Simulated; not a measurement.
# Simulated STM of 1T-TiSTe, 2 layers, AB

Aim: Tersoff-Hamann images and vacuum spectra of 1T-TiSTe, 2 layers, AB.

Main program and level: unnamed code; plane-wave DFT, r2SCAN-D4, built-in PAW, in the first sound run; inputs show where later runs differ.

### 1. The starting structure

The cell holds 6 atoms: 2 Te, 2 Ti and 2 S. Its edges and angles: a = 3.580 Å, b = 3.580 Å, c = 50.793 Å, α = 90.0°, β = 90.0°, γ = 120.0°. Vacuum lies along c.

### 2. Relaxation

The starting cell is a guess, so the in-plane lattice and the atoms are relaxed first, with the slab cut off from its images along the normal.

Contents of input.yaml:

```yaml
crystal:
  lattice:
    - [3.58, 0.0, 0.0]
    - [-1.79, 3.1003709455, 0.0]
    - [0.0, 0.0, 50.793498658]
  atoms:
    - { symbol: Te, position: [0.6666666667, 0.3333333333, 0.4026105809] }
    - { symbol: Ti, position: [0.0, 0.0, 0.4409556927] }
    - { symbol: S, position: [0.3333333333, 0.6666666667, 0.4689920946] }
    - { symbol: Te, position: [0.0, 0.0, 0.5310079054] }
    - { symbol: Ti, position: [0.3333333333, 0.6666666667, 0.5693530171] }
    - { symbol: S, position: [0.6666666667, 0.3333333333, 0.5973894191] }
  periodic: [true, true, false]
kpoints:
  mp_grid: { grid: [9, 9, 1] }
hamiltonian:
  xc: r2scan
  dispersion: d4
scf:
  occupations: { method: fermi_dirac, width: 0.05 }
  convergence: { dr2_threshold: 1.0e-09 }
relax:
  f_tol: 0.015
  max_steps: 90
  cell: {}
output:
  write_potential: true
  write_density: true
  volumetric_format: npy
```

Launch:

```
dft run input.yaml --threads 4 --pin off --max-ram 6144MiB --backend cpu --events-out ev --progress --plain --runs-dir out
```

Numbers of over 12 decimals in the logs are rounded to 6 here.

What it wrote:

```text
Warning: relax.cell: scf.convergence.dr2_threshold = 1e-9 eV is looser than the 1.51610371709e-10 eV advised for a relaxation that steers and ends on the stress (1e-10 eV for each atom of the cell: 6, times the square of relax.cell.stress_2d_tol = 0.05 N/m over 19.9 Å (the atoms' height at the walk's start and 5 Å past either face), 2.513e-2 GPa, over a crystal's default 0.05). What an SCF threshold leaves in a stress goes as its square root, and in the free energy as the threshold itself, and one threshold admits the most on a small cell: [figures from the program's tests cut] Set scf.convergence.dr2_threshold to 1.51610371709e-10 eV or tighter. [rest of the remark cut]
Engine: dft, x86_64-unknown-linux-gnu
Pseudopotentials: kind: paw
Pseudopotential: Te, paw, valence charge 16, recommended cutoff 500 eV (meta_gga), Te.paw
Pseudopotential: Ti, paw, valence charge 12, recommended cutoff 500 eV (meta_gga), Ti.paw
Pseudopotential: S, paw, valence charge 6, recommended cutoff 500 eV (meta_gga), S.paw
Functional definition: r2SCAN
  parameter k0 = 0.174
  parameter k1 = 0.065
  parameter a1 = 4.9479
  exchange = r2scan_x(k0 = k0, k1 = k1, a1 = a1)
  correlation = r2scan_c
Crystal: 6 atoms, lattice volume = 563.774 Å³
Basis set: ecut = 500 eV, 14489 PW (Γ), exchange–correlation on 108×108×1500 points (64 copies of the dense FFT grid, shifted against one another)
Bands: 41, of which v1, the nominal top of the filled ones, is band 34 counted from 1 (33 counted from 0)
Symmetry: 6 space group operations
Space group: P3m1 (ITA 156), of the structure as read, at distance tolerance 8.3e-5 Å
k-points: 12 of 81 (time reversal used)
Non-local potential: Te, projectors of the file, l = 0: 2, l = 1: 2, l = 2: 2, l = 3: 2
Non-local potential: Ti, projectors of the file, l = 0: 3, l = 1: 2, l = 2: 3, l = 3: 1
Non-local potential: S, projectors of the file, l = 0: 2, l = 1: 2, l = 2: 2
PAW form: soft (Blöchl's): semilocal exchange-correlation on the pseudo side does not see the compensation charge
PAW frozen core: Te, regenerated for the run's functional (the file was generated under x = pbe(κ = 0.804, μ = 0.219515), c = pbe(β = 0.066725))
PAW frozen core: Ti, regenerated for the run's functional (the file was generated under x = pbe(κ = 0.804, μ = 0.219515), c = pbe(β = 0.066725))
PAW frozen core: S, regenerated for the run's functional (the file was generated under x = pbe(κ = 0.804, μ = 0.219515), c = pbe(β = 0.066725))
PAW one-centre angular grid: Te, 590 points (default); XC on 160 Gauss nodes
PAW one-centre angular grid: Ti, 590 points (default); XC on 160 Gauss nodes
PAW one-centre angular grid: S, 302 points (default); XC on 160 Gauss nodes
Initial density: superposition of atomic densities (neutral atoms: chi_scale 0, normalization atom), corrected by the library's trained network
Initial wavefunctions: pseudopotential atomic-orbital guess
Functional: x = r2scan, c = r2scan; τ floored in thin density (d = 2e-4 eV/Å³)
SCF iter   1: F=—  HF=-20817.381731 eV  |F-HF|=—  |Δ(HF+E_count)|=         —  Δρ=1.09e-2  dr2=4.73e0  dr2_τ=5.98e-2  ethr=1.77e-3  ⟨swp⟩=12.8  Hψ=2889  notcnv=0
preconditioner: auto → LDOS  [insulator: Δε(μ)=0.246 eV  Ē_g=6.734 eV  σ=0.050 eV  W_gap=0.69  n_scr=30 (ndim 8)  ℏωp=8.8 eV  f_vac=0.729  D(μ)=0.98/eV (n_scr^D=8)  ε∞_Penn≈2.7  β→1.0]
SCF iter   2: F=—  HF=-20827.338007 eV  |F-HF|=—  |Δ(HF+E_count)|=    9.96e0  Δρ=1.26e-1  dr2=1.18e3  dr2_τ=4.17e0  ethr=1.77e-3  ⟨swp⟩=5.9  Hψ=1490  notcnv=0  defer=1  recentre
SCF iter   3: F=—  HF=-20817.374456 eV  |F-HF|=—  |Δ(HF+E_count)|=    9.96e0  Δρ=8.44e-3  dr2=3.51e0  dr2_τ=1.05e-2  ethr=1.77e-3  ⟨swp⟩=5.2  Hψ=1462  notcnv=0  defer=2
SCF iter   4: F=—  HF=-20817.270692 eV  |F-HF|=—  |Δ(HF+E_count)|=   1.04e-1  Δρ=3.87e-3  dr2=1.76e0  dr2_τ=2.66e-3  ethr=1.77e-3  ⟨swp⟩=3.0  Hψ=864  notcnv=0
SCF iter   5: F=—  HF=-20817.255215 eV  |F-HF|=—  |Δ(HF+E_count)|=   1.55e-2  Δρ=4.67e-3  dr2=1.46e0  dr2_τ=5.79e-3  ethr=1.77e-3  ⟨swp⟩=2.0  Hψ=684  notcnv=0
SCF iter   6: F=—  HF=-20817.237749 eV  |F-HF|=—  |Δ(HF+E_count)|=   1.75e-2  Δρ=3.23e-3  dr2=1.00e0  dr2_τ=2.42e-3  ethr=1.77e-3  ⟨swp⟩=1.9  Hψ=548  notcnv=0
SCF iter   7: F=—  HF=-20817.225655 eV  |F-HF|=—  |Δ(HF+E_count)|=   1.21e-2  Δρ=1.74e-3  dr2=1.62e-1  dr2_τ=6.15e-4  ethr=1.47e-3  ⟨swp⟩=2.9  Hψ=576  notcnv=0
SCF iter   8: F=—  HF=-20817.220551 eV  |F-HF|=—  |Δ(HF+E_count)|=   5.10e-3  Δρ=1.73e-3  dr2=3.29e-1  dr2_τ=6.64e-4  ethr=2.39e-4  ⟨swp⟩=6.2  Hψ=993  notcnv=0  defer=1
SCF iter   9: F=—  HF=-20817.217601 eV  |F-HF|=—  |Δ(HF+E_count)|=   2.95e-3  Δρ=8.07e-4  dr2=5.38e-2  dr2_τ=1.01e-4  ethr=2.39e-4  ⟨swp⟩=4.8  Hψ=753  notcnv=0  defer=1
SCF iter  10: F=—  HF=-20817.216872 eV  |F-HF|=—  |Δ(HF+E_count)|=   7.29e-4  Δρ=4.92e-4  dr2=2.65e-2  dr2_τ=8.84e-5  ethr=7.92e-5  ⟨swp⟩=5.3  Hψ=704  notcnv=0  defer=2
SCF iter  11: F=—  HF=-20817.216598 eV  |F-HF|=—  |Δ(HF+E_count)|=   2.74e-4  Δρ=1.29e-4  dr2=1.23e-3  dr2_τ=3.67e-6  ethr=3.90e-5  ⟨swp⟩=1.8  Hψ=666  notcnv=0
SCF iter  12: F=—  HF=-20817.216542 eV  |F-HF|=—  |Δ(HF+E_count)|=   5.54e-5  Δρ=7.32e-5  dr2=4.71e-4  dr2_τ=5.22e-7  ethr=1.81e-6  ⟨swp⟩=2.0  Hψ=701  notcnv=0
SCF iter  13: F=—  HF=-20817.216541 eV  |F-HF|=—  |Δ(HF+E_count)|=   1.11e-6  Δρ=3.45e-5  dr2=1.15e-4  dr2_τ=1.49e-7  ethr=6.93e-7  ⟨swp⟩=1.7  Hψ=612  notcnv=0
SCF iter  14: F=—  HF=-20817.216541 eV  |F-HF|=—  |Δ(HF+E_count)|=   1.03e-7  Δρ=2.89e-6  dr2=1.96e-7  dr2_τ=5.64e-9  ethr=1.69e-7  ⟨swp⟩=2.0  Hψ=689  notcnv=0
SCF iter  15: F=—  HF=-20817.216512 eV  |F-HF|=—  |Δ(HF+E_count)|=   2.90e-5  Δρ=1.56e-6  dr2=2.95e-8  dr2_τ=8.52e-10  ethr=2.89e-10  ⟨swp⟩=3.8  Hψ=1104  notcnv=0
SCF iter  16: F=—  HF=-20817.216512 eV  |F-HF|=—  |Δ(HF+E_count)|=   5.20e-9  Δρ=4.35e-7  dr2=3.30e-9  dr2_τ=3.80e-11  ethr=4.33e-11  ⟨swp⟩=2.7  Hψ=733  notcnv=0
SCF iter  17: F=-20817.216512 eV  HF=-20817.216512 eV  |F-HF|=7.93e-10  |Δ(HF+E_count)|=   1.00e-9  Δρ=1.12e-7  dr2=8.41e-11  dr2_τ=4.87e-12  ethr=1.47e-12  ⟨swp⟩=11.8  Hψ=3544  notcnv=0
SCF 1 converged in 17 iterations: F = -20817.216512 eV  dr2 = 8.41e-11
  greatest PAW one-centre occupation: 1.000 electrons in one spin orbital (limit 2), on the Ti atom at site 1 (counted from 0), in its partial waves of l = 1
relax step   1: F+E_penalty+E_count = -20817.21651228 eV  Δ(F+E_penalty+E_count) = +0.000e0 eV  max|allowed force component| = 1.752e0 eV/Å  Δτ_max = 0.0000 Å  P = -5.189 N/m  Ω = 563.774 Å³  fix = [c, alpha, beta]  reactions: c +0.000 N/m  (17 SCF iters, accepted)
Crystal: 6 atoms, lattice volume = 564.768 Å³
[...]
SCF iter   6: F=—  HF=-20817.651028 eV  |F-HF|=—  |Δ(HF+E_count)|=   8.82e-7  Δρ=2.50e-5  dr2=1.47e-5  dr2_τ=2.13e-7  ethr=1.14e-7  ⟨swp⟩=2.4  Hψ=595  notcnv=0
SCF iter   7: F=—  HF=-20817.651020 eV  |F-HF|=—  |Δ(HF+E_count)|=   7.78e-6  Δρ=9.09e-6  dr2=5.89e-7  dr2_τ=1.06e-8  ethr=2.17e-8  ⟨swp⟩=2.3  Hψ=677  notcnv=0
SCF iter   8: F=—  HF=-20817.650992 eV  |F-HF|=—  |Δ(HF+E_count)|=   2.79e-5  Δρ=2.68e-6  dr2=2.50e-8  dr2_τ=1.49e-9  ethr=8.67e-10  ⟨swp⟩=3.1  Hψ=1051  notcnv=0
SCF iter   9: F=—  HF=-20817.650992 eV  |F-HF|=—  |Δ(HF+E_count)|=   3.63e-8  Δρ=9.49e-7  dr2=1.11e-8  dr2_τ=3.49e-10  ethr=3.68e-11  ⟨swp⟩=3.4  Hψ=1120  notcnv=0
SCF iter  10: F=—  HF=-20817.650992 eV  |F-HF|=—  |Δ(HF+E_count)|=   3.78e-9  Δρ=3.69e-7  dr2=1.47e-9  dr2_τ=3.96e-11  ethr=1.64e-11  ⟨swp⟩=3.0  Hψ=990  notcnv=0
SCF iter  11: F=-20817.650992 eV  HF=-20817.650992 eV  |F-HF|=3.20e-10  |Δ(HF+E_count)|=   1.67e-9  Δρ=9.70e-8  dr2=7.80e-11  dr2_τ=2.85e-12  ethr=1.47e-12  ⟨swp⟩=10.8  Hψ=3198  notcnv=0
SCF 3 converged in 11 iterations: F = -20817.650992 eV  dr2 = 7.80e-11
relax step   3: F+E_penalty+E_count = -20817.65099206 eV  Δ(F+E_penalty+E_count) = -4.401e-2 eV  max|allowed force component| = 1.619e-1 eV/Å  Δτ_max = 0.0522 Å  P = +0.354 N/m  Ω = 564.629 Å³  energy of the carried Pulay correction = -4.847e-5 eV  fix = [c, alpha, beta]  reactions: c +0.000 N/m  (11 SCF iters, accepted)
[...]
relax step   4: F+E_penalty+E_count = -20817.65370832 eV  Δ(F+E_penalty+E_count) = -2.716e-3 eV  max|allowed force component| = 3.374e-2 eV/Å  Δτ_max = 0.0144 Å  P = +0.148 N/m  Ω = 566.957 Å³  energy of the carried Pulay correction = -1.801e-4 eV  fix = [c, alpha, beta]  reactions: c +0.000 N/m  (9 SCF iters, accepted)
[...]
relax step   5: F+E_penalty+E_count = -20817.65387141 eV  Δ(F+E_penalty+E_count) = -1.631e-4 eV  max|allowed force component| = 2.832e-3 eV/Å  Δτ_max = 0.0122 Å  P = -0.023 N/m  Ω = 568.342 Å³  energy of the carried Pulay correction = -2.582e-4 eV  fix = [c, alpha, beta]  reactions: c -0.000 N/m  (10 SCF iters, accepted)
Initial wavefunctions: pseudopotential atomic-orbital guess (no wavefunctions were taken with the density)
iter 1 solved again at ethr=1.16e-6 eV; its pass at ethr=3.10e-3 eV (dr2=7.89e-4 eV) is discarded
SCF iter   1: F=—  HF=-20817.653885 eV  |F-HF|=—  |Δ(HF+E_count)|=         —  Δρ=1.74e-5  dr2=6.65e-8  dr2_τ=2.00e-7  ethr=1.16e-6  ⟨swp⟩=5.1  Hψ=4692  notcnv=0
eigensolver tolerance schedule: the retry pair's looser diagonalisation over-reported the residual by 11866.95 of it (diagonalisation noise at an unbounded share of the residual, at the tolerance the schedule requests for it); recorded, not acted on — ethr = c·dr2/N_el stays at c = 1.0e-1
preconditioner: auto → LDOS  [insulator: Δε(μ)=0.228 eV  Ē_g=6.791 eV  σ=0.050 eV  W_gap=0.60  n_scr=30 (ndim 8)  ℏωp=8.8 eV  f_vac=0.734  D(μ)=1.57/eV (n_scr^D=10)  ε∞_Penn≈2.7  β→1.0]
SCF iter   2: F=—  HF=-20817.654113 eV  |F-HF|=—  |Δ(HF+E_count)|=   2.28e-4  Δρ=2.69e-6  dr2=1.59e-7  dr2_τ=2.64e-9  ethr=9.78e-11  ⟨swp⟩=6.2  Hψ=1904  notcnv=0
SCF iter   3: F=—  HF=-20817.654113 eV  |F-HF|=—  |Δ(HF+E_count)|=   7.62e-8  Δρ=2.77e-6  dr2=2.05e-7  dr2_τ=2.43e-9  ethr=9.78e-11  ⟨swp⟩=3.9  Hψ=1112  notcnv=0
SCF iter   4: F=—  HF=-20817.654113 eV  |F-HF|=—  |Δ(HF+E_count)|=   5.20e-8  Δρ=5.56e-7  dr2=4.73e-9  dr2_τ=1.08e-10  ethr=9.78e-11  ⟨swp⟩=2.4  Hψ=634  notcnv=0
SCF iter   5: F=-20817.654113 eV  HF=-20817.654113 eV  |F-HF|=3.06e-9  |Δ(HF+E_count)|=   5.85e-8  Δρ=1.71e-7  dr2=5.00e-10  dr2_τ=9.60e-12  ethr=1.47e-12  ⟨swp⟩=14.5  Hψ=4730  notcnv=0
SCF 6 converged in 5 iterations: F = -20817.654113 eV  dr2 = 5.00e-10
relax step   6: F+E_penalty+E_count = -20817.65411322 eV  Δ(F+E_penalty+E_count) = -2.418e-4 eV  max|allowed force component| = 2.819e-3 eV/Å  Δτ_max = 0.0000 Å  P = -0.023 N/m  Ω = 568.342 Å³  fix = [c, alpha, beta]  reactions: c -0.000 N/m  stress off target by 2.30e-2 N/m on what of the cell is left free  SCF on the basis re-selected at this cell (its energy is not comparable with the rows above)  (5 SCF iters)
basis re-selected at this cell: Δ(F+E_penalty+E_count) = -2.418e-4 eV, ΔP = +0.000 N/m vs the last step (what re-selecting the basis moved, of the pressure what is left beyond the Pulay correction that the steps carried, after the strain that the cell walked since its last selection, with what the two solves' SCF thresholds leave and, on support functions, any second-order correction that the steps lacked; it is no m [...]
WARN: The output density's exchange-correlation potential varies sharply where the density is thin. Do not read a vacuum level from v_tot or v_xc, or from such a field of the output density. On a cell that repeats whose density bears no net charge and no dipole along the vacuum's axis use v_es (v_loc + v_h of the components); under efield.dipole_correction with no amplitude use v_es + v_field, which holds any externa [...]
SCF converged after 5 iterations
Free energy (F): -20817.654113 eV
Harris-Foulkes:  -20817.654113 eV  (|F-HF|=3.06e-9)
Internal energy: -20817.640585 eV  (E = F + TS)
E sigma→0 (E₀):  -20817.647349 eV
Entropy (-TS):   -0.013528 eV (-2.255 meV/atom)
Fermi energy:    -4.977067 eV
--- Per-component energies (eV) ---
  E_band       = -1935.004607
  E_kinetic    = 1118.973523
  E_local      = -328933.401362  (includes V_loc(G=0)·N_el)
  E_nonlocal   = -550.975174
  E_hartree    = 164110.517382
  E_xc         = -601.396205
  E_vxc        = -680.251720  (∫ρ·V_xc dr)
  E_paw        = -12704.286986  (= ΣΔE_a)
  E_vpaw       = -1151.378180  (= ΣTr[D̂ρ^β])
  E_aug_tail   = 0.000114  (compensation charges beyond the density's cutoff)
  E_vtau       = 40.998778  (kinetic-family band-sum trace: ∫τ·v_τ [+ j·A + Jᵃ·Aᵃ] dr)
  E_ewald      = 156743.676804
  E_disp       = -0.591944  (pairwise vdW)
  E_core_change = -0.156737  (= ΣΔE_core)
  E_smearing   = -0.013528  (= −TS)
  E_closure    = 0.000000  (closes the sum)
  Σ components = -20817.654113   (vs F -20817.654113, Δ=0.00e0)
--- Forces (eV/Å), atoms counted from 1 ---
  atom   1  Te    -0.00000000     0.00000000     0.00282003
  atom   2  Ti    -0.00000000    -0.00000000     0.00134696
  atom   3  S     -0.00000000    -0.00000000    -0.00012124
  atom   4  Te     0.00000000     0.00000000    -0.00158064
  atom   5  Ti    -0.00000000    -0.00000000     0.00018111
  atom   6  S     -0.00000000    -0.00000000    -0.00264125
  max |Σ_I F_I| component: 4.97e-6 eV/Å
--- 2D stress c σ (N/m, compression-positive) ---
       -0.023018      -0.000000      -0.000000
       -0.000000      -0.023018      -0.000000
       -0.000000      -0.000000      -0.000000
  P = ½ c Tr σ = -0.0230 N/m
--- Band table (eV; the first three rows and the last of 12) ---
  k-point 0: bands = [... 30 lower, -4.7979, -4.7979, -4.7928, -4.7928, -4.2285, -4.2285, -4.1624, -4.1624, ... 3 higher]
  k-point 1: bands = [... 30 lower, -5.6453, -5.5922, -5.2125, -5.1826, -4.4810, -4.4393, -3.8922, -3.8395, ... 3 higher]
  k-point 2: bands = [... 30 lower, -6.7483, -6.4179, -5.6984, -5.6598, -4.6822, -4.6090, -3.7008, -3.6805, ... 3 higher]
  k-point 11: bands = [... 30 lower, -7.7912, -7.7863, -7.5159, -7.4464, -4.1296, -4.0785, -4.0303, -3.9771, ... 3 higher]
  the weakly bound empty levels are not read free of the cell's end (no_gap_told)
--- Relaxed structure (5 steps of the walk, 5 accepted, 1 SCFs on fresh bases) ---
  F+E_penalty+E_count = -20817.65411322 eV   max|allowed force component| = 2.819e-3 eV/Å   (the final SCF, on the basis selected at the relaxed cell)
  cell:  # Å, volume = 568.3424 Å³
    - [3.594477, 1.0714808356265951e-18, 0]
    - [-1.797238, 3.112908, 0]
    - [0, 0, 50.793498658]
  atoms:
    - { symbol: Te, position: [0.666667, 0.333333, 0.404950] }
    - { symbol: Ti, position: [0, 0, 0.441712] }
    - { symbol: S, position: [0.333333, 0.666667, 0.465597] }
    - { symbol: Te, position: [0, 0, 0.533546] }
    - { symbol: Ti, position: [0.333333, 0.666667, 0.570398] }
    - { symbol: S, position: [0.666667, 0.333333, 0.594106] }
```

The job ended after 93 s (4 threads of Intel Xeon Platinum 8488C (Sapphire Rapids), shared host; peak memory 2 GiB).

Relaxation path:

```
step  energy less that of the first step (eV)  largest force component (eV/Å)  volume (Å³)
   1                                   0.0000                          1.7517       563.77
   2                                  -0.3905                          0.7074       564.77
   3                                  -0.4345                          0.1619       564.63
   4                                  -0.4372                          0.0337       566.96
   5                                  -0.4374                          0.0028       568.34
  6*                                  -0.4376                          0.0028       568.34
```

Relaxation steps marked * repeat the geometry before them on a plane-wave basis chosen anew for their cell, so energy and pressure can jump there.

Forces are held to the 6 operations that the run works with; a distortion that breaks them can't arise in this run.

```
cell as run  before  after  change
      a (Å)   3.580  3.594  +0.4 %
      b (Å)   3.580  3.594  +0.4 %
```

The atoms that moved most (Å, along periodic axes as changes of fractional coordinates times the final cell, across vacuum about the mean position):

```
atom     dx     dy      dz  length
  S3  0.000  0.000  -0.172   0.172
  S6  0.000  0.000  -0.167   0.167
 Te4  0.000  0.000   0.129   0.129
 Te1  0.000  0.000   0.119   0.119
 Ti5  0.000  0.000   0.053   0.053
 Ti2  0.000  0.000   0.038   0.038
```

Final coordinates:

```cif
data_structure
_symmetry_space_group_name_H-M 'P 1'
_symmetry_Int_Tables_number 1
_cell_length_a 3.5945
_cell_length_b 3.5945
_cell_length_c 50.7935
_cell_angle_alpha 90.000
_cell_angle_beta 90.000
_cell_angle_gamma 120.000
_cell_volume 568.34
loop_
_atom_site_label
_atom_site_type_symbol
_atom_site_fract_x
_atom_site_fract_y
_atom_site_fract_z
_atom_site_occupancy
Te1 Te 0.66667 0.33333 0.40495 1
Ti2 Ti 0.00000 0.00000 0.44171 1
S3 S 0.33333 0.66667 0.46560 1
Te4 Te 0.00000 0.00000 0.53355 1
Ti5 Ti 0.33333 0.66667 0.57040 1
S6 S 0.66667 0.33333 0.59411 1
```

Numbers from this step:

- energy at zero smearing: -20817.6473 eV

The lattice constant a goes from 3.580 to 3.594 Å.

(Part 1 of 3 ends here.)

[Logs are printed without paths, hosts, clocks, repeated set-up lines and the standing remarks that a program may print on its own settings, such as how far it seeks lower states.]

[Hosts, paths, dates, database ids (printed as entryN), source tags and the programs' standing remarks are cut or masked in the printed files.]
